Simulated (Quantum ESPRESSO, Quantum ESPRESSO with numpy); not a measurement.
# Band extrema and thermoelectric coefficients of LuBi (invented, zincblende type), part 5 of 5

Wanted: the gap, valleys, effective masses and constant-relaxation-time transport of LuBi (invented, zincblende type).

Quantum ESPRESSO 7.5; DFT PBEsol, scalar-relativistic, plane waves, PseudoDojo norm-conserving pseudopotentials.

So far, gap on the ground-state mesh (eV): step 2 (a first look on a coarse mesh) 0.482; step 3 (relaxation) 1.42. The relaxed cell has a = 6.873 Å (conventional setting).

### 7. Effective masses

The curvature is taken from levels at small steps around each extremum, in 13 directions and at two step lengths.

The input, bands.in:

```
 &control
  verbosity = 'high'
    calculation='bands',
    prefix='x',
    outdir='./tmp',
    pseudo_dir='./pseudo',
 /
 &system
  nbnd = 28
    ibrav=0,
    nat=2,
    ntyp=2,
    ecutwfc=100.0,
    occupations='fixed',
 /
 &electrons
  diago_full_acc = .true.
  diago_thr_init = 1.0d-9
    conv_thr=1.0d-12,
    mixing_beta=0.7,
    electron_maxstep=100,
 /
ATOMIC_SPECIES
 Lu    174.9668  Lu.upf
 Bi    208.9804  Bi.upf
CELL_PARAMETERS angstrom
     0.000000000    3.436523609    3.436523609
     3.436523609    0.000000000    3.436523609
     3.436523609    3.436523609    0.000000000
ATOMIC_POSITIONS crystal
 Lu     0.000000000   0.000000000   0.000000000
 Bi     0.250000000   0.250000000   0.250000000
K_POINTS crystal
 159
   0.000000000 -0.500000000 -0.500000000 1
   0.000000000 -0.478122411 -0.478122411 1
   0.021877589 -0.500000000 -0.478122411 1
   0.021877589 -0.478122411 -0.500000000 1
   0.015469791 -0.484530209 -0.469060417 1
  -0.015469791 -0.484530209 -0.500000000 1
   0.015469791 -0.469060417 -0.484530209 1
  -0.015469791 -0.500000000 -0.484530209 1
      [... 151 more points cut here ...]
```

Started as:

```bash
$ OMP_NUM_THREADS=1 mpirun -n 4 pw.x -nk 4 -in bands.in > bands.out
```

The program printed:

```text
[banner, memory and clock lines left out]
Program PWSCF v.7.5

     Atomic positions and unit cell read from directory:
     ./tmp/x.save/

     Message from routine setup:
     using ibrav=0 with symmetry is DISCOURAGED, use correct ibrav instead

     G-vector sticks info

     bravais-lattice index     =            0
     lattice parameter (alat)  =       9.1840  a.u.
     unit-cell volume          =     547.7528 (a.u.)^3
     number of atoms/cell      =            2
     number of atomic types    =            2
     number of electrons       =        40.00
     number of Kohn-Sham states=           28
     kinetic-energy cutoff     =     100.0000  Ry
     charge density cutoff     =     400.0000  Ry
     Exchange-correlation= PBESOL
                           (   1   4  10   8   0   0   0)

     celldm(1)=   9.184028  celldm(2)=   0.000000  celldm(3)=   0.000000
     celldm(4)=   0.000000  celldm(5)=   0.000000  celldm(6)=   0.000000

     crystal axes: (cart. coord. in units of alat)
               a(1) = (   0.000000   0.707107   0.707107 )
               a(2) = (   0.707107   0.000000   0.707107 )
               a(3) = (   0.707107   0.707107   0.000000 )

     reciprocal axes: (cart. coord. in units 2 pi/alat)
               b(1) = ( -0.707107  0.707107  0.707107 )
               b(2) = (  0.707107 -0.707107  0.707107 )
               b(3) = (  0.707107  0.707107 -0.707107 )

     PseudoPot. # 1 for Lu read from file:
     ./pseudo/Lu.upf
     Pseudo is Norm-conserving + core correction, Zval = 25.0
     Using radial grid of 2008 points,  8 beta functions with:
                l(1) =   0
                l(2) =   0
                l(3) =   1
                l(4) =   1
                l(5) =   2
                l(6) =   2
                l(7) =   3
                l(8) =   3

     PseudoPot. # 2 for Bi read from file:
     ./pseudo/Bi.upf
     Pseudo is Norm-conserving + core correction, Zval = 15.0
     Using radial grid of 1472 points,  6 beta functions with:
                l(1) =   0
                l(2) =   0
                l(3) =   1
                l(4) =   1
                l(5) =   2
                l(6) =   2

     atomic species   valence    mass     pseudopotential
     Lu               25.00   174.96680     Lu( 1.00)
     Bi               15.00   208.98040     Bi( 1.00)

     24 Sym. Ops. (no inversion) found

   Cartesian axes

     site n.     atom                  positions (alat units)
         1        Lu     tau(   1) = (   0.0000000   0.0000000   0.0000000  )
         2        Bi     tau(   2) = (   0.3535534   0.3535534   0.3535534  )

   Crystallographic axes

     site n.     atom                  positions (cryst. coord.)
         1        Lu     tau(   1) = (  0.0000000  0.0000000  0.0000000  )
         2        Bi     tau(   2) = (  0.2500000  0.2500000  0.2500000  )

     number of k points=   159
                       cart. coord. in units 2pi/alat
        k(    1) = (  -0.7071068   0.0000000   0.0000000), wk =   0.0125786
        k(    2) = (  -0.6761672  -0.0000000   0.0000000), wk =   0.0125786
        k(    3) = (  -0.7071068   0.0309396   0.0000000), wk =   0.0125786
        k(    4) = (  -0.7071068   0.0000000   0.0309396), wk =   0.0125786
        k(    5) = (  -0.6852292   0.0218776  -0.0000000), wk =   0.0125786
        k(    6) = (  -0.6852292  -0.0218776   0.0000000), wk =   0.0125786
        [...]

                       cryst. coord.
        k(    1) = (   0.0000000  -0.5000000  -0.5000000), wk =   0.0125786
        k(    2) = (   0.0000000  -0.4781224  -0.4781224), wk =   0.0125786
        k(    3) = (   0.0218776  -0.5000000  -0.4781224), wk =   0.0125786
        k(    4) = (   0.0218776  -0.4781224  -0.5000000), wk =   0.0125786
        k(    5) = (   0.0154698  -0.4845302  -0.4690604), wk =   0.0125786
        k(    6) = (  -0.0154698  -0.4845302  -0.5000000), wk =   0.0125786
        [...]

     Dense  grid:    74177 G-vectors     FFT dimensions: (  60,  60,  60)

     Dynamical RAM for                 wfc:       3.95 MB

     Dynamical RAM for     wfc (w. buffer):       3.95 MB

     Dynamical RAM for           str. fact:       2.26 MB

     Dynamical RAM for           local pot:       0.00 MB

     Dynamical RAM for          nlocal pot:       7.06 MB

     Dynamical RAM for                qrad:       7.71 MB

     Dynamical RAM for          rho,v,vnew:       8.34 MB

     Dynamical RAM for           G-vectors:       4.81 MB

     Dynamical RAM for          h,s,v(r/c):       0.14 MB

     Dynamical RAM for          <psi|beta>:       0.02 MB

     Dynamical RAM for                 psi:       7.90 MB

     Dynamical RAM for                hpsi:       7.90 MB

     Dynamical RAM for      wfcinit/wfcrot:       7.92 MB

     The potential is recalculated from file :
     ./tmp/x.save/charge-density

     Starting wfcs are   26 randomized atomic wfcs +    2 random wfcs

     Band Structure Calculation
     Davidson diagonalization with overlap

     Computing kpt #:     1  of    40 on this pool

     Computing kpt #:     2  of    40 on this pool

     Computing kpt #:     3  of    40 on this pool

     Computing kpt #:     4  of    40 on this pool

     Computing kpt #:     5  of    40 on this pool

     Computing kpt #:     6  of    40 on this pool

     Computing kpt #:     7  of    40 on this pool

     Computing kpt #:     8  of    40 on this pool

     Computing kpt #:     9  of    40 on this pool

     Computing kpt #:    10  of    40 on this pool

     Computing kpt #:    11  of    40 on this pool

     Computing kpt #:    12  of    40 on this pool

     Computing kpt #:    13  of    40 on this pool

     Computing kpt #:    14  of    40 on this pool

     Computing kpt #:    15  of    40 on this pool

     Computing kpt #:    16  of    40 on this pool

[...]
Computing kpt #:    33  of    40 on this pool

     Computing kpt #:    34  of    40 on this pool

     Computing kpt #:    35  of    40 on this pool

     Computing kpt #:    36  of    40 on this pool

     Computing kpt #:    37  of    40 on this pool

     Computing kpt #:    38  of    40 on this pool

     Computing kpt #:    39  of    40 on this pool

     Computing kpt #:    40  of    40 on this pool

     ethr =  1.00E-09,  avg # of iterations = 34.3

     End of band structure calculation

          k =-0.7071 0.0000 0.0000 (  9272 PWs)   bands (ev):

   -48.5331 -19.1721 -19.1645 -19.1645 -13.1954 -13.1780 -13.1780 -13.1554
   -13.1534  -1.4349   2.8888   2.8888   2.8974   2.8974   2.8992   2.8999
     2.9022   5.2443   7.5951   7.5951   9.0155   9.9516  11.1709  11.3978
    11.3978  14.5652  15.3332  17.5936

          k =-0.6762-0.0000 0.0000 (  9248 PWs)   bands (ev):

   -48.5331 -19.1720 -19.1645 -19.1645 -13.1953 -13.1779 -13.1779 -13.1554
   -13.1534  -1.4386   2.8887   2.8887   2.8974   2.8974   2.8980   2.8999
     2.9036   5.2488   7.5923   7.5923   9.0212   9.9672  11.1682  11.4083
    11.4083  14.5357  15.3271  17.5867

          k =-0.7071 0.0309 0.0000 (  9264 PWs)   bands (ev):

   -48.5331 -19.1720 -19.1645 -19.1645 -13.1953 -13.1780 -13.1780 -13.1554
   -13.1534  -1.4349   2.8888   2.8888   2.8971   2.8974   2.8992   2.8999
     2.9025   5.2507   7.5727   7.5913   9.0211   9.9697  11.1593  11.4000
    11.4178  14.5692  15.3314  17.5629

          k =-0.7071 0.0000 0.0309 (  9264 PWs)   bands (ev):

   -48.5331 -19.1720 -19.1645 -19.1645 -13.1953 -13.1780 -13.1780 -13.1554
   -13.1534  -1.4349   2.8888   2.8888   2.8971   2.8974   2.8992   2.8999
     2.9025   5.2507   7.5727   7.5913   9.0211   9.9697  11.1593  11.4000
    11.4178  14.5692  15.3314  17.5629

     [... levels at further points cut ...]
          k =-0.6714-0.0357-0.0357 (  9243 PWs)   bands (ev):

   -48.5331 -19.1719 -19.1646 -19.1645 -13.1951 -13.1782 -13.1779 -13.1553
   -13.1534  -1.4398   2.8887   2.8887   2.8962   2.8975   2.8983   2.8999
     2.9044   5.2670   7.5261   7.5896   9.0388  10.0165  11.1402  11.4349
    11.4440  14.5359  15.3202  17.4975

     XML data file, pseudopotentials, collected wavefunctions
```

The job ended after 99 s (4 MPI ranks of Arm Neoverse V1, shared host; peak memory 0.09 GiB; 6.6 min of CPU time).

This step gave:

| Property | Result |
| --- | --- |
| gap | 1.420 eV |
| least direct gap at the extrema | 1.420 eV |

Principal masses from central differences at 0.008 and 0.03 1/Å; none where several bands meet, where no mass tensor could be fitted or where the gap at the point is too small for a parabola; 0.04 and 0.08 1/Å away from Γ, extrapolated to zero step, since the plane-wave count jumps with k. Band extrema:

```tsv
band	point	k1	k2	k3	valleys in the zone	degeneracy	E - E_VBM (eV)	direct gap there (eV)	m1 (m_e)	m2 (m_e)	m3 (m_e)	DOS mass of one valley (m_e)	conductivity mass (m_e)	non-parabolicity (1/eV)
conduction	X	0	-0.5	-0.5	3	1	1.42	1.42	1.06	1.08	1.08	1.07	1.07	-
conduction	Γ	0	0	0	1	1	1.808	2.186	0.172	0.172	0.172	0.172	0.172	-
valence	X	0	-0.5	-0.5	3	2	0	1.42	-	-	-	-	-	-
```

Cartesian directions of the cell. Directional masses, by row:

```tsv
band	point	branch from the edge	offset from the edge (eV)	m along 100 (m_e)	m along 010 (m_e)	m along 001 (m_e)	m along 110 (m_e)	m along 101 (m_e)	m along 011 (m_e)	m along 111 (m_e)
conduction	X	1	0	1.06	1.08	1.08	1.07	1.07	1.08	1.07
conduction	Γ	1	0	0.172	0.172	0.172	0.172	0.172	0.172	0.172
valence	X	1	0	2.18	1.59	1.59	1.84	1.84	9.12	4.43
valence	X	2	0	2.18	0.27	0.27	0.481	0.481	0.237	0.337
```

The band alignment (eV, zero at the valence-band maximum):

```tsv
	energy (eV)
conduction X	1.42
conduction Γ	1.81
valence X	0.00
valence X	0.00
```

The refined gap is 1.420 eV, within a few meV of the value on the ground-state mesh. Spin–orbit coupling is left out, and with these heavy atoms it can move the edges and change the masses.

### 8. Boltzmann transport at constant relaxation time

Boltzmann transport with one relaxation time: doping only moves the chemical potential, and τ drops out of the Seebeck and Hall coefficients.

This step: DFT PBEsol, scalar-relativistic, plane waves, PseudoDojo norm-conserving pseudopotentials (Quantum ESPRESSO with numpy post-processing).

Numbers from this step:

| Property | Result |
| --- | --- |
| hole density-of-states mass at 300 K | 9.71 m_e, all valleys |
| electron density-of-states mass at 300 K | 2.23 m_e, all valleys; rough where light |
| gap used | 1.420 eV |

Rigid bands, constant relaxation time; rows that the mesh does not resolve are left out; x, y and z agree. Transport, by row, the first 40 of 48 rows:

```tsv
T (K)	doping (cm^-3, + holes)	mu - E_VBM (eV)	S x (uV/K)	sigma/tau x (1/(Ω m s))	kappa_e/tau x (W/(m K s))	S² sigma/tau x (W/(m K² s))	R_H, B along z (cm³/C)	Lorenz number (1e-8 V²/K²)	conductivity mass (m_e)	minority/majority carriers	mean S with tau ~ 1/DOS (uV/K)
300	-1.00e21	1.572	-70.6	2.52e19	1.74e14	1.26e11	-0.00547	2.3	1.12	3.00e-27	-36.7
300	-3.00e20	1.483	-133.2	7.82e18	4.89e13	1.39e11	-0.0195	2.08	1.08	3.10e-25	-94.4
300	-1.00e20	1.435	-212.3	2.62e18	1.54e13	1.18e11	-0.0596	1.96	1.08	5.90e-24	-168.7
300	-3.00e19	1.397	-309.9	7.85e17	4.49e12	7.54e10	-0.2	1.9	1.08	8.60e-23	-262.9
300	-1.00e19	1.367	-402.7	2.62e17	1.48e12	4.25e10	-0.601	1.89	1.08	8.40e-22	-354.5
300	-3.00e18	1.335	-505.8	7.86e16	4.44e11	2.01e10	-2	1.88	1.08	9.60e-21	-457.1
300	-1.00e18	1.306	-600.3	2.62e16	1.48e11	9.44e9	-6.01	1.88	1.08	8.70e-20	-551.4
300	-1.00e17	1.246	-798.6	2.62e15	1.48e10	1.67e9	-60.1	1.88	1.08	8.70e-18	-749.7
300	1.00e17	0.231	967.4	1.09e15	4.55e9	1.02e9	109	1.4	2.59	8.70e-18	900
300	1.00e18	0.1715	769	1.09e16	4.55e10	6.43e9	10.9	1.4	2.59	8.70e-20	701.6
300	3.00e18	0.143	674.4	3.26e16	1.36e11	1.48e10	3.64	1.4	2.59	9.70e-21	607
300	1.00e19	0.1119	570.7	1.08e17	4.55e11	3.53e10	1.09	1.4	2.6	8.70e-22	503.3
300	3.00e19	0.0833	476.4	3.25e17	1.36e12	7.37e10	0.365	1.4	2.6	9.60e-23	408.9
300	1.00e20	0.0515	373.6	1.07e18	4.51e12	1.50e11	0.11	1.4	2.63	8.40e-24	306.2
300	3.00e20	0.0214	281.6	3.13e18	1.33e13	2.48e11	0.0377	1.42	2.7	8.80e-25	214.5
300	1.00e21	-0.0152	186.4	9.50e18	4.16e13	3.30e11	0.0123	1.46	2.97	6.40e-26	120.3
600	-1.00e21	1.553	-130.1	2.43e19	3.02e14	4.12e11	-0.00521	2.07	1.16	2.60e-13	-82.7
600	-3.00e20	1.45	-213.4	7.55e18	8.90e13	3.44e11	-0.0185	1.96	1.12	6.30e-12	-160.7
600	-1.00e20	1.38	-301.4	2.54e18	2.92e13	2.31e11	-0.0564	1.92	1.11	7.30e-11	-246.9
600	-3.00e19	1.313	-402.7	7.64e17	8.69e12	1.24e11	-0.189	1.9	1.11	8.90e-10	-347.4
600	-1.00e19	1.255	-496.7	2.55e17	2.89e12	6.28e10	-0.568	1.89	1.11	8.30e-9	-441.2
600	-3.00e18	1.192	-600.2	7.64e16	8.66e11	2.75e10	-1.89	1.89	1.11	9.30e-8	-544.6
600	-1.00e18	1.135	-694.8	2.55e16	2.89e11	1.23e10	-5.68	1.89	1.11	8.40e-7	-639.2
600	-1.00e17	1.016	-893.1	2.55e15	2.91e10	2.03e9	-56.8	1.9	1.11	8.40e-5	-837.5
600	1.00e17	0.5306	1059	6.42e14	6.28e9	7.21e8	191	1.63	4.39	8.40e-5	1018
600	1.00e18	0.4115	861.9	6.42e15	5.31e10	4.77e9	19.1	1.38	4.39	8.40e-7	827.5
600	3.00e18	0.3547	767.3	1.92e16	1.59e11	1.13e10	6.36	1.38	4.39	9.30e-8	732.9
600	1.00e19	0.2924	663.5	6.41e16	5.30e11	2.82e10	1.91	1.38	4.39	8.40e-9	629.2
600	3.00e19	0.2355	568.9	1.92e17	1.59e12	6.22e10	0.637	1.38	4.4	9.30e-10	534.8
600	1.00e20	0.1729	465.5	6.38e17	5.30e12	1.38e11	0.192	1.38	4.42	8.30e-11	431.8
600	3.00e20	0.1152	371.6	1.89e18	1.58e13	2.61e11	0.0649	1.4	4.47	9.10e-12	339.3
600	1.00e21	0.0496	270.7	6.04e18	5.23e13	4.42e11	0.0204	1.44	4.67	7.70e-13	243.4
900	-1.00e21	1.524	-171.5	2.34e19	3.90e14	6.90e11	-0.00491	1.85	1.2	1.60e-8	-127.4
900	-3.00e20	1.398	-264.2	7.24e18	1.18e14	5.05e11	-0.0173	1.81	1.17	2.70e-7	-212
900	-1.00e20	1.303	-355.3	2.43e18	3.92e13	3.07e11	-0.0528	1.79	1.16	2.70e-6	-300.9
900	-3.00e19	1.206	-457.7	7.32e17	1.18e13	1.53e11	-0.177	1.79	1.15	3.20e-5	-402.6
900	-1.00e19	1.12	-551.9	2.44e17	3.97e12	7.44e10	-0.532	1.81	1.15	2.90e-4	-496.7
900	-3.00e18	1.026	-654	7.36e16	1.35e12	3.15e10	-1.77	2.04	1.15	0.0032	-599.8
900	-1.00e18	0.9429	-736.5	2.53e16	9.11e11	1.37e10	-5.09	4	1.15	0.027	-690.9
900	-1.00e17	0.8259	-669.3	6.22e15	2.15e12	2.79e9	-16.5	38.5	-	0.56	-790.5
```

Mean of the diagonal. The Seebeck coefficient by p-type doping:

```tsv
p-type doping (cm^-3)	300 K (μV/K)	600 K (μV/K)	900 K (μV/K)
1.0e17	967	1059	-389
1.0e18	769	862	684
3.0e18	674	767	789
1.0e19	571	664	713
3.0e19	476	569	620
1.0e20	374	466	517
3.0e20	282	372	423
1.0e21	186	271	321
```

The density of states has structure finer than the step of the table below, so its rows give means over 0.1 eV, whole bins alone (the curve runs from -1.5 to 2.92 eV). Peaks (eV: height): -0.12: 20.0.

Density of states against energy, zero at the valence-band maximum; means over each step:

```tsv
energy (eV)	density of states (states/eV/cell)
-1.4	0.321
-1.3	0.254
-1.2	0.737
-1.1	1.50
-1.0	1.53
-0.9	1.61
-0.8	1.69
-0.7	1.79
-0.6	1.94
-0.5	2.18
-0.4	3.29
-0.3	5.13
-0.2	7.06
-0.1	11.2
0.0	1.13
0.1	0
0.2	0
0.3	0
0.4	0
0.5	0
0.6	0
0.7	0
0.8	0
0.9	0
1.0	0
1.1	0
1.2	0
1.3	0
1.4	0.0678
1.5	0.534
1.6	0.948
1.7	1.57
1.8	1.57
1.9	1.48
2.0	1.43
2.1	1.41
2.2	1.39
2.3	1.38
2.4	1.51
2.5	1.71
2.6	2.12
2.7	2.39
2.8	2.76
```

Settings: bands on 16×16×16 points, 940 star functions (5 a point), sums on 99×99×99; no shift of the gap.

The thermal density-of-states mass of electrons, 2.2 mₑ, agrees with 2.2 mₑ from the curvature and the valley count.

### 9. Outcome

```
gap                                                      : 1.420 eV, direct
valence-band maximum                                     : X
conduction-band minimum                                  : X
electron masses (mₑ)                                     : 1.06, 1.08, 1.08
electron valleys                                         : 3
hole valleys                                             : 3
hole masses along [100], from the top branch down (mₑ)   : 2.18, 2.18
hole masses along [111], from the top branch down (mₑ)   : 4.43, 0.337
Seebeck coefficient at 300 K, n-type 1e19 cm⁻³ (x, y, z) : -403, -403, -403 µV/K
Seebeck coefficient at 300 K, p-type 1e19 cm⁻³ (x, y, z) : 571, 571, 571 µV/K
```

In words: LuBi (invented, zincblende type) has a direct gap of 1.42 eV at this level, from X to X, with conductivity masses of 1.1 mₑ (from the curvature) for electrons and 2.6 mₑ (thermal average) for holes. The conduction valley is nearly isotropic. The valence top is 2-fold degenerate, so holes have several branches whose masses depend on direction. At 1e20 cm⁻³ and 300 K the power factor over τ is larger for holes, by a factor of 1.3; equal relaxation times are assumed, which favours heavy bands. At low doping and high temperature, carriers excited across this gap cut the Seebeck coefficient and raise the Lorenz number. Between 1e17 and 1e18 cm⁻³ the Seebeck coefficient of holes falls by 198 µV/K, the (k/e) ln 10 = 198 µV/K a decade of a non-degenerate gas. At 300 K and 1e18 cm⁻³ the holes give a Lorenz number of 1.40e-8 V²/K², against 1.86e-8 for one parabolic band: bands that are flat along one direction or narrow against kT pull it down (1.49e-8 in two dimensions). Semilocal functionals usually give gaps that are too small, and light masses that are too light along with them. Spin–orbit coupling is left out, which can shift and split bands of the heavier elements. The structure was built on a prototype and is not known to exist; its stability against other structures was not tested.

[Launcher and loader lines and one remark on files are left out of these logs.]

[Logs are printed without paths, hosts, clocks, repeated set-up lines and the standing remarks that a program may print on its own settings, such as how far it seeks lower states.]

[Hosts, paths, dates, database ids (printed as entryN), source tags and the programs' standing remarks are cut or masked in the printed files.]
